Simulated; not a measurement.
# BiP (buckled honeycomb monolayer): the gap up the ladder of methods, part 2 of 2

Aim: the gap of BiP (buckled honeycomb monolayer) at several levels of theory on one structure, with the time that each takes.

Density functionals, hybrids and G0W0, plane waves, PAW. Known limits of the many-body steps: not at the basis limit; coarse mesh for a sheet; no spin-orbit coupling.

So far. Step 5 (HSE06 on the 6×6×1 mesh): The gap stands +0.61 eV against PBEsol. Step 6 (PBE0 on the 6×6×1 mesh): The gap stands +1.24 eV against PBEsol.

In doubt: masses and optical values from hybrid runs of this build are listed as unsure (step 8), which bears on the screening that GW takes from such a start.

**7. G0W0@PBEsol, 6×6×1 mesh, 641 empty bands, screening to 90 eV, PAW set soft_1 files**

Now the one-shot GW correction: screening in the RPA, then the self-energy of the levels asked for. This step takes PAW set soft_1 files.

This step: G0W0 on PBEsol, plane waves, PAW; PAW set soft_1.

Contents of input.yaml:

```yaml
crystal:
  lattice:
    - [3.8173747469, 0.0, 0.0]
    - [-1.9086873734, 3.3059435066, 0.0]
    - [0.0, 0.0, 26.2]
  atoms:
    - { symbol: P, position: [0.3333333333, 0.6666666667, 0.4718319318] }
    - { symbol: Bi, position: [0.6666666667, 0.3333333333, 0.5281680682] }
  periodic: [true, true, false]
kpoints:
  mp_grid: { grid: [6, 6, 1] }
hamiltonian:
  xc: pbesol
  pseudopotentials: { kind: paw, paw: { folder: soft_1 }, xc_functional: pbe }
scf:
  occupations: { method: fixed }
  convergence: { dr2_threshold: 1.0e-10 }
gw:
  n_empty_bands: 641
  ecut_chi: 90.0
  qp_bands: [v2, c2]
  qp_kpoints: band_edges
  screening: { model: contour_deformation }
```

Started as:

```console
dft run input.yaml --threads 4 --pin off --max-ram 17510MiB --backend cpu --events-out ev --progress --plain --runs-dir out
```

Numbers of over 12 decimals in the logs are rounded to 6 here.

The log of the run:

```text
[...]
Crystal: 2 atoms, lattice volume = 330.645 Å³
Basis set: ecut = 420 eV, 6459 PW (Γ)
Bands: 14, of which v1, the nominal top of the filled ones, is band 10 counted from 1 (9 counted from 0)
Symmetry: 6 space group operations
[...]
k-points: 7 of 36 (time reversal used)
[...]
1    12     -1.6062    -7.5904    -3.5917   -11.5421  0.7247    -1.2395    -1.2463  root
[...]
6     9     -7.0376   -15.1183     1.9744   -12.6670  0.6421    -7.5360    -7.5145  root
     6    10     -6.9424   -15.0567     1.6033   -12.9192  0.6786    -7.4947    -7.4766  root
     6    11     -3.3568    -7.4131    -3.1825   -10.9353  0.7170    -3.0122    -3.0172  root
     6    12     -1.4357    -7.1348    -3.9177   -11.3693  0.6890    -1.1150    -1.1190  root
[key lines of the parts left out:]
SCF converged after 12 iterations
Free energy (F): -12983.855561 eV
Fermi energy:    -5.146236 eV
```

The job ended after 7.2 min (4 threads of Arm Neoverse V1, shared host; peak memory 7.3 GiB).

Numbers from this step:

* bands summed: 651
* plane waves in the screening matrix: 587
* G0W0 gap on the mesh: 2.195 eV
* k of the valence top: 0, 0, 0
* k of the conduction bottom: 0, 0.3333, 0
* starting gap on the mesh: 1.439 eV
* least direct G0W0 gap on the computed points: 2.364 eV

The gap on the mesh goes from 1.44 eV to 2.19 eV, a correction of +0.76 eV. Between the two edge states, bare exchange in place of the xc potential would open the gap by 4.56 eV, and correlation takes back 3.81 eV.

**8. G0W0@HSE06, 6×6×1 mesh, 297 empty bands, screening to 54 eV, PAW set soft_1 files**

One-shot GW remembers its start. Another functional's orbitals and levels show by how much. Bands and cutoff are not those of the step before, so part of the change comes from them.

This step: G0W0 on HSE06, plane waves, PAW; PAW set soft_1.

input.yaml, the sections that differ from step 7:

```yaml
hamiltonian:
  xc: hse06
  pseudopotentials: { kind: paw, paw: { folder: soft_1 } }
scf:
  occupations: { method: fixed }
gw:
  n_empty_bands: 297
  ecut_chi: 54.0
  qp_bands: [v2, c2]
  qp_kpoints: band_edges
  screening: { model: contour_deformation }
# crystal, kpoints: as in step 7
```

The log of the run:

```text
[...]
Crystal: 2 atoms, lattice volume = 330.645 Å³
Basis set: ecut = 420 eV, 6459 PW (Γ)
Bands: 14, of which v1, the nominal top of the filled ones, is band 10 counted from 1 (9 counted from 0)
Symmetry: 6 space group operations
[...]
k-points: 7 of 36 (time reversal used)
[...]
1    11     -2.8315    -8.3739    -2.8942   -11.7613  0.7659    -2.3318    -2.3383  root
     1    12     -1.2782    -6.0979    -2.8225    -9.2492  0.7729    -0.9457    -0.9494  root
[...]
6     9     -7.6082   -15.1828     1.8961   -13.2028  0.7005    -7.6924    -7.6920  root
     6    10     -7.4387   -15.1080     1.5732   -13.3650  0.7303    -7.6094    -7.6085  root
     6    11     -3.0883    -7.1736    -2.8526   -10.4263  0.7622    -2.6841    -2.6882  root
     6    12     -1.0279    -6.7945    -3.4083   -10.5188  0.7309    -0.7064    -0.7119  root
[key lines of the parts left out:]
Free energy (F): -13158.432256 eV
Fermi energy:    -5.495008 eV
```

The job ended after 4.3 min (4 threads; peak memory 2 GiB).

This step gave:

* bands summed: 307
* plane waves in the screening matrix: 283
* G0W0 gap on the mesh: 2.504 eV
* k of the valence top: 0, 0, 0
* k of the conduction bottom: 0, 0.3333, 0
* starting gap on the mesh: 2.037 eV
* least direct G0W0 gap on the computed points: 2.740 eV

Against the run with 6×6×1 mesh, 641 empty bands, screening to 90 eV, PAW set soft_1 files on PBEsol, the gap moves by +0.31 eV, while the start moved by +0.60 eV.

**9. The ladder**

Times are wall times on 4 threads of Arm Neoverse V1, shared host, good to a factor of about two. G0W0 rows are gaps on the mesh, lowered by the amount that the mesh misses the start's edges, a rough step that assumes the same correction there, and left as they are where G0W0 moved an edge. Each GW time includes its own self-consistent start, and the row with a band path holds that path's cost.

| level | mesh | empty bands, cutoff | gap (eV) | least direct gap (eV) | time |
| --- | --- | --- | --- | --- | --- |
| PBEsol | 6×6×1 | - | 1.43 | 1.51 | 3.1 s |
| PBEsol+SOC | 9×9×1 | - | 1.06 | 1.27 | 21 s |
| r2SCAN | 9×9×1 | - | 1.75 | 1.92 | 8.1 s |
| HSE06 | 6×6×1 | - | 2.04 | 2.20 | 56 s |
| PBE0 | 6×6×1 | - | 2.67 | 2.83 | 56 s |
| G0W0@PBEsol | 6×6×1 | 641, 90 eV | 2.19 | - | 7.2 min |
| G0W0@HSE06 | 6×6×1 | 297, 54 eV | 2.50 | - | 4.3 min |

**10. Outcome**

```yaml
pbesol: 1.43 eV
pbesol_soc: 1.06 eV
r2scan: 1.75 eV
hse06: 2.04 eV
pbe0: 2.67 eV
g0w0_pbesol: 2.19 eV (651 bands)
g0w0_hse06: 2.50 eV (307 bands)
how_g0w0_is_read: gap on the mesh, lowered by the amount that the mesh misses the start's edges, a rough step that assumes the same correction there
known_limits: not at the basis limit; coarse mesh for a sheet; no spin-orbit coupling
```

In words: The lowest rung within 0.25 eV of G0W0@PBEsol is HSE06 (2.04 eV), though that yardstick moves with the start of G0W0. Of the functionals, HSE06 lies nearest G0W0@PBEsol (−0.15 eV), at 0.13 times its time. The G0W0 values span 0.32 eV over their starting points, which themselves span 0.61 eV; the highest and lowest are at different counts of bands, so the spread is not like for like. PBE0 lies 0.63 eV above HSE06, from the long-range exchange that HSE06 screens away. Spin-orbit coupling changes the PBEsol gap by −0.36 eV; only rows marked SOC hold it. The G0W0 rows differ in bands and cutoff, so their differences hold a basis part of either sign. Bands and cutoff are finite, so the gap is not at the basis limit. The miss can reach some tenths of an eV and take either sign; the mesh is an error of its own. Where an edge is built on 6p states of lead, bismuth or thallium, scalar-relativistic gaps usually stand too wide, by a few tenths to over one eV. The mesh in the plane is coarse for a sheet; gap and any exciton binding can still move on denser ones.

[Paths, hosts, dates, memory and timing lines, banners, echoed tables and standing remarks are left out of the program output.]

[Logs are printed without paths, hosts, clocks, repeated set-up lines and the standing remarks that a program may print on its own settings, such as how far it seeks lower states.]

[Runs of the session that timed out or met a known fault of the program may be left out.]

[Cells called generated may have been cut or substituted from an entry of the Crystallography Open Database or the Materials Project.]

[Hosts, paths, dates, database ids (printed as entryN), source tags and the programs' standing remarks are cut or masked in the printed files.]
